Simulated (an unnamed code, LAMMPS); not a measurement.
# Liquid 52SiO2-48Li2O (mol %) at 3300 K (69 atoms): cost and accuracy of settings, part 2 of 3

Aim: see how far forces, energy, pressure and gap of liquid 52SiO2-48Li2O (mol %) at 3300 K (69 atoms) move when the settings change, and what each change costs. A setting counts as converged where the r.m.s. difference of forces stays under 1 % of the r.m.s. force.

unnamed code; Kohn-Sham DFT, PBE, PAW (set soft_2), plane waves.

The cell: 12 Si, 22 Li and 35 O. The network of bonds at the start is that of the classical potential that made the cell. Sampling is at Γ alone, for a cell whose shortest periodic width is 9 Å.

So far. Step 4 (Cutoff 300 eV): Forces differ from the reference by 37 meV/Å r.m.s., 1.3 % of their size, over a tolerance of 1 %; the energy by +230 meV/atom and the gap by -0.010 eV. The setting is coarser than the default on purpose.

### 5. Functional PBE0

PBE0 mixes in a quarter of exact exchange at all ranges.

This step: Kohn-Sham DFT, PBE0, PAW (set soft_2), plane waves (unnamed code).

Input file input.yaml:

```yaml
crystal:
  lattice:
    - [9.0778, 0.0, 0.0]
    - [0.0, 9.0778, 0.0]
    - [0.0, 0.0, 9.0778]
  atoms:
    [... the 69 atom lines of step 3 ...]
kpoints:
  mp_grid: { grid: [1, 1, 1] }
hamiltonian:
  xc: pbe0
scf:
  occupations: { method: fermi_dirac, width: 0.05 }
output:
  forces: true
  stress: true
  populations: true
  dos:
    method: { smearing: { sigma: 0.08 } }
    de: 0.1
    projected: { site_lists: { Li: [Li], O: [O], Si: [Si] } }
  eigenvalues: true
```

The run is started by

```sh
dft run input.yaml --threads 4 --pin off --max-ram 8192MiB --backend cpu --events-out ev --progress --plain --runs-dir out
```

Numbers of over 12 decimals in the logs are rounded to 6 here.

Log:

```text
Warning: output.stress: scf.convergence.dr2_threshold = 1e-7 eV (the SCF's general default) is looser than the 1.6e-9 eV advised for a printed stress (1e-10 eV for each atom of the cell: 69, of which 16 are counted). What an SCF threshold leaves in a stress goes as its square root, and in the free energy as the threshold itself, and one threshold admits the most on a small cell: [...]
Warning: output.stress: scf.exx.energy_threshold = 1e-6 eV is looser than the 1.6e-7 eV advised for a stress under a hybrid functional (1e-8 eV for each atom of the cell: 69, of which 16 are counted). Every SCF of the exchange loop can meet its threshold on dr2 while the loop round them stops early: [...]
[...]
Crystal: 69 atoms, lattice volume = 748.069 Å³
Basis set: ecut = 420 eV, 14771 PW (Γ), exchange–correlation on 128×128×128 points (8 copies of the dense FFT grid, shifted against one another)
Bands: 231, of which v1, the nominal top of the filled ones, is band 162 counted from 1 (161 counted from 0)
Symmetry: 1 space group operations
[...]
k-points: 1
[...]
SCF iter   1: F=—  HF=-32038.425367 eV  |F-HF|=—  |Δ(HF+E_count)|=         —  Δρ=4.54e-3  dr2=2.53e-1  ethr=1.77e-3  ⟨swp⟩=16.0  Hψ=1250  notcnv=0
[...]
SCF iter   5: F=—  HF=-32038.364032 eV  |F-HF|=—  |Δ(HF+E_count)|=   1.48e-5  Δρ=2.43e-4  dr2=2.61e-4  ethr=7.84e-8  ⟨swp⟩=3.0  Hψ=825  notcnv=0
SCF iter   6: F=-32038.364143 eV  HF=-32038.364133 eV  |F-HF|=9.67e-6  |Δ(HF+E_count)|=   1.01e-4  Δρ=1.07e-4  dr2=4.93e-5  ethr=7.84e-8  ⟨swp⟩=3.0  Hψ=444  notcnv=0
SCF 1 stopped early in 6 iterations: F = -32038.364143 eV  dr2 = 4.93e-5
[...]
Frozen-core exchange: fock
SCF iter   1: F=—  HF=-32046.039732 eV  |F-HF|=—  |Δ(HF+E_count)|=         —  Δρ=7.21e-3  dr2=4.67e-1  ethr=1.52e-7  ⟨swp⟩=14.0  Hψ=1387  notcnv=0
[...]
SCF iter   6: F=—  HF=-32046.041780 eV  |F-HF|=—  |Δ(HF+E_count)|=   8.51e-4  Δρ=2.82e-4  dr2=5.67e-4  ethr=1.52e-7  ⟨swp⟩=4.0  Hψ=597  notcnv=0
SCF iter   7: F=-32046.041628 eV  HF=-32046.041626 eV  |F-HF|=2.78e-6  |Δ(HF+E_count)|=   1.54e-4  Δρ=4.99e-5  dr2=2.84e-5  ethr=1.52e-7  ⟨swp⟩=4.0  Hψ=440  notcnv=0
SCF 2 stopped early in 7 iterations: F = -32046.041628 eV  dr2 = 2.84e-5
  Residual-converged pass: ⟨swp⟩=4.0  Hψ=670  notcnv=0  max |occ|·‖R‖ = 4.9e-6 eV (tolerance 6.7e-6 eV)  dr2=2.84e-5  dr2_onsite=1.03e-6  max |Δocc| = 3.0e-20
hybrid outer 1: dexx = +1.795e-1 eV, tail = 1.65e-4 eV
Frozen-core exchange: fock
SCF iter   1: F=—  HF=-32046.041366 eV  |F-HF|=—  |Δ(HF+E_count)|=         —  Δρ=5.57e-5  dr2=1.60e-5  ethr=2.55e-7  ⟨swp⟩=9.0  Hψ=661  notcnv=0
[...]
SCF iter   5: F=—  HF=-32046.041372 eV  |F-HF|=—  |Δ(HF+E_count)|=   5.18e-7  Δρ=3.90e-6  dr2=8.96e-8  ethr=1.02e-11  ⟨swp⟩=9.0  Hψ=698  notcnv=0
SCF iter   6: F=-32046.041372 eV  HF=-32046.041372 eV  |F-HF|=4.37e-9  |Δ(HF+E_count)|=   2.63e-8  Δρ=1.38e-6  dr2=8.63e-9  ethr=1.02e-11  ⟨swp⟩=11.0  Hψ=563  notcnv=0
SCF 3 converged in 6 iterations: F = -32046.041372 eV  dr2 = 8.63e-9
[...]
hybrid outer 2: dexx = +1.030e-5 eV, tail = 3.65e-8 eV, Δε = 1.42e-3 eV (about 2.37e-5 eV left of the loop's levels), ΔF = 4.40e-3 eV/Å (tail 2.59e-4)
hybrid SCF converged: 2 outer / 13 inner (+6 warm-up), last move |dexx| = 1.03e-5 eV, tail = 3.65e-8 eV
Stability not checked: this state was not tested for a lower state beside it, because the functional holds exact exchange (a hybrid, or Hartree-Fock), whose exchange loop this test does not read (fock_operator; see scf.lower_state_search)
Free energy (F): -32046.041372 eV
Frozen-core exchange: fock
[...]
Internal energy: -32046.041372 eV  (E = F + TS)
E sigma→0 (E₀):  -32046.041372 eV
Fermi energy:    4.784631 eV
[...]
Σ components = -32046.041372   (vs F -32046.041372, Δ=-3.64e-12)
--- Forces (eV/Å), atoms counted from 1 ---
  atom   1  Si   -11.66440055    -6.20748303     0.05426391
  atom   2  Si     1.36401505    -3.70948532    -7.07638827
  atom   3  Si    -5.38653593    -3.00865216    -0.94461667
  atom   4  Si    -7.69780374     5.23939115    -5.07048549
[...]
atom  69  O     -5.74660711    -1.05407103    -0.29683957
  max |Σ_I F_I| component: 1.27e-4 eV/Å
--- Stress (GPa, compression-positive) ---
        6.537456       2.121448      -0.831070
        2.121454       2.643123       2.930214
       -0.831062       2.930220       2.065561
  P = ⅓ Tr σ = 3.7487 GPa (37.487 kbar)
--- Band table (eV) ---
[...]
--- Löwdin populations: 69 sites ---
  site symbol       q [e]
     0     Si      2.3207
     1     Si      2.3248
     2     Si      2.3724
[...]
68      O      7.0045
  spilling = 0.012723 (of n_electrons = 324.000000)
```

Wall time 2 min (4 threads of Arm Neoverse V1, shared host); peak memory 1.8 GiB; 6.8 min of CPU time.

The program notes that the exchange threshold is loose for the stress and the SCF threshold is loose for the stress.

Forces differ from the reference by 248 meV/Å r.m.s., 9.0 % of their size; the pressure by -4.6 GPa and the gap by +2.2 eV. It took 2 min and 19 cycles; the reference's time can't be set against it, since the two runs asked for unlike analyses.

### 6. Support functions medium

With localised support functions most steps grow linearly with size, though the diagonalisation grows faster unless the density matrix is cut; this run measures error and cost at this size. Besides, the program derives a nominal cutoff of 464 eV for this run, against the reference's 420.

This step: Kohn-Sham DFT, PBE, PAW (set soft_2), localised support functions (medium) (unnamed code).

Edit input.yaml of step 5 so:

```diff
@@ -10,5 +10,7 @@
 hamiltonian:
-  xc: pbe0
+  xc: pbe
 scf:
   occupations: { method: fermi_dirac, width: 0.05 }
+  eigensolver: { kind: { support_functions: { accuracy: medium } } }
+  max_iter: 150
 output:
```

Log:

```text
Warning: scf.eigensolver.kind.support_functions: disabling space-group detection — the functions' gradient is summed over unrotated k-points, so no spatial operation reduces the k-mesh or symmetrises the density; time reversal is kept, so that k and −k are solved as one point where they differ and the mesh holds both, and exact exchange and, on two spinor components, a DFT+U term hold to it where the run has them: [...]
Warning: basis.ecutwfc = 464 eV, auto-derived: no grid that the accuracy of the support functions lays serves the files at the lower one that their records recommend; a deck with other species or settings can derive another value
settings of this run that can trade accuracy for cost: scf.eigensolver.kind.support_functions [...]
[...]
Crystal: 69 atoms, lattice volume = 748.069 Å³
Basis set: ecut = 464 eV, 17071 PW (Γ), exchange–correlation on 144×144×144 points (8 copies of the dense FFT grid, shifted against one another)
Bands: 195, of which v1, the nominal top of the filled ones, is band 162 counted from 1 (161 counted from 0)
Symmetry: 1 space group operations
k-points: 1
[...]
SCF iter   1: F=—  HF=-32040.349788 eV  |F-HF|=—  |Δ(HF+E_count)|=         —  Δρ=1.07e-1  dr2=9.88e1  ethr=1.00e-1
[...]
SCF iter  14: F=—  HF=-32038.614743 eV  |F-HF|=—  |Δ(HF+E_count)|=   3.64e-4  Δρ=1.73e-5  dr2=3.13e-6  ethr=3.58e-9  κ⁻¹=1.1e-4(r=7)
SCF iter  15: F=-32038.615332 eV  HF=-32038.615332 eV  |F-HF|=1.11e-7  |Δ(HF+E_count)|=   5.89e-4  Δρ=7.88e-6  dr2=6.58e-7  ethr=9.66e-10
SCF 1 converged in 15 iterations: F = -32038.620256 eV  dr2 = 6.58e-7
[...]
output.dos: on the support functions the solved levels are converged up to 5.373 eV from the Fermi level, so that the curves end at 4.879 eV, below the run's highest bands: a larger scf.n_extra_bands or scf.max_iter (beside forces or a stress its default or more) can extend them
SCF converged after 15 iterations
[...]
Free energy (F): -32038.620256 eV
[...]
Internal energy: -32038.620245 eV  (E = F + TS)
E sigma→0 (E₀):  -32038.620251 eV
Entropy (-TS):   -0.000011 eV (-0.000 meV/atom)
Fermi energy:    5.224204 eV
[...]
Σ components = -32038.620256   (vs F -32038.620256, Δ=0.00e0)
--- Forces (eV/Å), atoms counted from 1 ---
  atom   1  Si   -11.78541613    -6.04703209    -0.10069781
  atom   2  Si     1.38649048    -3.70206925    -6.89014958
  atom   3  Si    -4.91215702    -2.66765298    -1.19610949
  atom   4  Si    -7.53391880     4.95788741    -4.67971146
[...]
atom  69  O     -6.28988485    -1.12857104    -0.08885436
  max |Σ_I F_I| component: 8.63e-4 eV/Å
--- Stress (GPa, compression-positive) ---
       11.193442       2.101849      -0.813837
        2.101853       6.802252       2.709338
       -0.813833       2.709342       6.893165
  P = ⅓ Tr σ = 8.2963 GPa (82.963 kbar)
--- Band table (eV) ---
[...]
--- Löwdin populations: 69 sites ---
  site symbol       q [e]
     0     Si      2.3883
     1     Si      2.3961
     2     Si      2.4464
[...]
68      O      6.9720
  spilling = 0.012813 (of n_electrons = 324.000000)
[...]
```

The job ended after 2.5 min (4 threads; peak memory 2.2 GiB).

The program notes that the band table was not solved further than the SCF left it and it switched symmetry off.

Keys that differ from the reference: support_functions.accuracy = "medium" and scf.max_iter = 150.

Forces differ from the reference by 0.75 meV/Å r.m.s., 0.027 % of their size, well within a tolerance of 1 %; the energy by -3.5 meV/atom. It took 2.5 min and 15 cycles; the reference's time can't be set against it, since the two runs asked for unlike analyses.

### 7. Own harder PAW set (930 eV)

Another set of potentials is tried, to see how much of the result hangs on them. Both sets freeze the same number of core electrons. Besides, the cutoff goes from 420 to 930 eV.

This step: Kohn-Sham DFT, PBE, PAW (dft set), plane waves (unnamed code).

Edit input.yaml of step 6 so:

```diff
@@ -11,6 +11,5 @@
   xc: pbe
+  pseudopotentials: { kind: paw, source: dft }
 scf:
   occupations: { method: fermi_dirac, width: 0.05 }
-  eigensolver: { kind: { support_functions: { accuracy: medium } } }
-  max_iter: 150
 output:
```

Log:

```text
[...]
Crystal: 69 atoms, lattice volume = 748.069 Å³
Basis set: ecut = 930 eV, 48297 PW (Γ), exchange–correlation on 216×216×216 points (8 copies of the dense FFT grid, shifted against one another)
Bands: 231, of which v1, the nominal top of the filled ones, is band 162 counted from 1 (161 counted from 0)
Symmetry: 1 space group operations
[...]
k-points: 1
[...]
SCF iter   1: F=—  HF=-32067.828057 eV  |F-HF|=—  |Δ(HF+E_count)|=         —  Δρ=1.13e-1  dr2=9.99e1  ethr=3.10e-3  ⟨swp⟩=8.0  Hψ=1135  notcnv=0  defer=44
[...]
SCF iter   9: F=—  HF=-32037.565869 eV  |F-HF|=—  |Δ(HF+E_count)|=   4.02e-6  Δρ=7.44e-6  dr2=4.60e-7  ethr=2.09e-9  ⟨swp⟩=2.0  Hψ=306  notcnv=0  defer=62
SCF iter  10: F=-32037.565869 eV  HF=-32037.565869 eV  |F-HF|=9.52e-9  |Δ(HF+E_count)|=   4.06e-7  Δρ=2.76e-6  dr2=5.21e-8  ethr=3.09e-11  ⟨swp⟩=22.0  Hψ=1764  notcnv=0
SCF 1 converged in 10 iterations: F = -32037.565869 eV  dr2 = 5.21e-8
[...]
SCF converged after 10 iterations
Free energy (F): -32037.565869 eV
[...]
Internal energy: -32037.565858 eV  (E = F + TS)
E sigma→0 (E₀):  -32037.565864 eV
Entropy (-TS):   -0.000011 eV (-0.000 meV/atom)
Fermi energy:    5.151299 eV
[...]
Σ components = -32037.565869   (vs F -32037.565869, Δ=0.00e0)
--- Forces (eV/Å), atoms counted from 1 ---
  atom   1  Si   -11.69477611    -6.01916926    -0.07230077
  atom   2  Si     1.38002145    -3.68885951    -6.86890500
  atom   3  Si    -4.90835834    -2.66383105    -1.17903381
  atom   4  Si    -7.52401236     4.95569747    -4.66585160
[...]
atom  69  O     -6.24947943    -1.12168044    -0.09381031
  max |Σ_I F_I| component: 8.52e-5 eV/Å
--- Stress (GPa, compression-positive) ---
       11.116841       2.096929      -0.819207
        2.096929       6.756169       2.715882
       -0.819207       2.715882       6.834555
  P = ⅓ Tr σ = 8.2359 GPa (82.359 kbar)
--- Band table (eV) ---
[...]
--- Löwdin populations: 69 sites ---
  site symbol       q [e]
     0     Si      2.3273
     1     Si      2.3338
     2     Si      2.3832
[...]
68      O      6.9964
  spilling = 0.012400 (of n_electrons = 324.000000)
```

The job ended after 29 s (4 threads; peak memory 2.4 GiB; 1.8 min of CPU time).

Keys that differ from the reference: hamiltonian.pseudopotentials.kind = "paw" and hamiltonian.pseudopotentials.source = "dft".

Forces differ from the reference by 14 meV/Å r.m.s., 0.50 % of their size; the pressure by -0.064 GPa. It took 29 s and 10 cycles; the reference's time can't be set against it, since the two runs asked for unlike analyses.

### 8. Other settings

Changed here: scf.algorithm = "density_mixing" and scf.mixing.preconditioner = "local_kerker".

This step: Kohn-Sham DFT, PBE, PAW (set soft_2), plane waves (unnamed code).

Edit input.yaml of step 7 so:

```diff
@@ -11,5 +11,6 @@
   xc: pbe
-  pseudopotentials: { kind: paw, source: dft }
 scf:
   occupations: { method: fermi_dirac, width: 0.05 }
+  mixing: { preconditioner: local_kerker }
+  algorithm: density_mixing
 output:
```

Log:

```text
[...]
Crystal: 69 atoms, lattice volume = 748.069 Å³
Basis set: ecut = 420 eV, 14771 PW (Γ), exchange–correlation on 128×128×128 points (8 copies of the dense FFT grid, shifted against one another)
Bands: 231, of which v1, the nominal top of the filled ones, is band 162 counted from 1 (161 counted from 0)
Symmetry: 1 space group operations
[...]
k-points: 1
[...]
SCF iter   1: F=—  HF=-32038.442910 eV  |F-HF|=—  |Δ(HF+E_count)|=         —  Δρ=4.55e-3  dr2=2.56e-1  ethr=1.77e-3  ⟨swp⟩=5.0  Hψ=973  notcnv=0  defer=59
SCF iter   2: F=—  HF=-32038.401715 eV  |F-HF|=—  |Δ(HF+E_count)|=   4.12e-2  Δρ=2.31e-3  dr2=7.80e-2  ethr=7.89e-5  ⟨swp⟩=2.0  Hψ=273  notcnv=0  defer=60
[...]
SCF iter   8: F=—  HF=-32038.379748 eV  |F-HF|=—  |Δ(HF+E_count)|=   6.42e-7  Δρ=8.32e-6  dr2=4.31e-7  ethr=1.41e-9  ⟨swp⟩=2.0  Hψ=278  notcnv=0  defer=62
SCF iter   9: F=-32038.379748 eV  HF=-32038.379748 eV  |F-HF|=2.01e-8  |Δ(HF+E_count)|=   4.43e-8  Δρ=2.35e-6  dr2=3.87e-8  ethr=3.09e-11  ⟨swp⟩=16.0  Hψ=1368  notcnv=0
SCF 1 converged in 9 iterations: F = -32038.379748 eV  dr2 = 3.87e-8
[...]
SCF converged after 9 iterations
Free energy (F): -32038.379748 eV
[...]
Internal energy: -32038.379737 eV  (E = F + TS)
E sigma→0 (E₀):  -32038.379742 eV
Entropy (-TS):   -0.000011 eV (-0.000 meV/atom)
Fermi energy:    5.224370 eV
[...]
Σ components = -32038.379748   (vs F -32038.379748, Δ=0.00e0)
--- Forces (eV/Å), atoms counted from 1 ---
  atom   1  Si   -11.78887987    -6.04813983    -0.10161097
  atom   2  Si     1.38632521    -3.70180081    -6.89013515
  atom   3  Si    -4.91262296    -2.66806040    -1.19621788
  atom   4  Si    -7.53450333     4.95702483    -4.67972080
[...]
atom  69  O     -6.29020973    -1.12809236    -0.08851798
  max |Σ_I F_I| component: 1.53e-4 eV/Å
--- Stress (GPa, compression-positive) ---
       11.196318       2.102004      -0.815376
        2.102006       6.803729       2.709856
       -0.815371       2.709859       6.898492
  P = ⅓ Tr σ = 8.2995 GPa (82.995 kbar)
--- Band table (eV) ---
[...]
--- Löwdin populations: 69 sites ---
  site symbol       q [e]
     0     Si      2.3878
     1     Si      2.3957
     2     Si      2.4460
[...]
68      O      6.9725
  spilling = 0.012776 (of n_electrons = 324.000000)
```

The job ended after 8.6 s (4 threads; peak memory 0.84 GiB).

Forces differ from the reference by 0.025 meV/Å r.m.s., 9.0e-4 % of their size, well within a tolerance of 1 %.

### 9. Cost against change

Each row is set against the plane-wave reference (Kohn-Sham DFT, PBE, PAW (set soft_2), plane waves; r.m.s. force component 2.74 eV/Å). Energies are set beside the reference only for runs with its functional, potentials and electron count. The program adds a Pulay correction for the finite basis to its stress, so pressure follows the cutoff otherwise than in a code without one. Times are for 4 threads of Arm Neoverse V1, shared host. The reference's time includes grids, which some other runs skip.

```csv
run,"Δ force, r.m.s. (meV/Å)",share of r.m.s. force (%),Δ energy (meV/atom),Δ pressure (GPa),Δ gap (eV),cycles,time,host memory (GiB)
reference,-,-,-,-,-,10,9.8 s,0.85
cutoff 300 eV,36.7,1.34,230,0.012,-0.0104,11,6.7 s,0.61
functional PBE0,248,9.05,-,-4.55,2.21,19,2 min,1.8
support functions medium,0.75,0.0274,-3.49,-0.0032,8.0e-4,15,2.5 min,2.2
own harder PAW set (930 eV),13.7,0.501,-,-0.0636,-0.0012,10,29 s,2.4
scf.algorithm = "density_mixing" and scf.mixing.preconditioner = "local_kerker",0.025,9.0e-4,0,0,0,9,8.6 s,0.84
```

(Part 2 of 3 ends here.)

[Logs are printed without paths, hosts, clocks, repeated set-up lines and the standing remarks that a program may print on its own settings, such as how far it seeks lower states.]

[Hosts, paths, dates, database ids (printed as entryN), source tags and the programs' standing remarks are cut or masked in the printed files.]
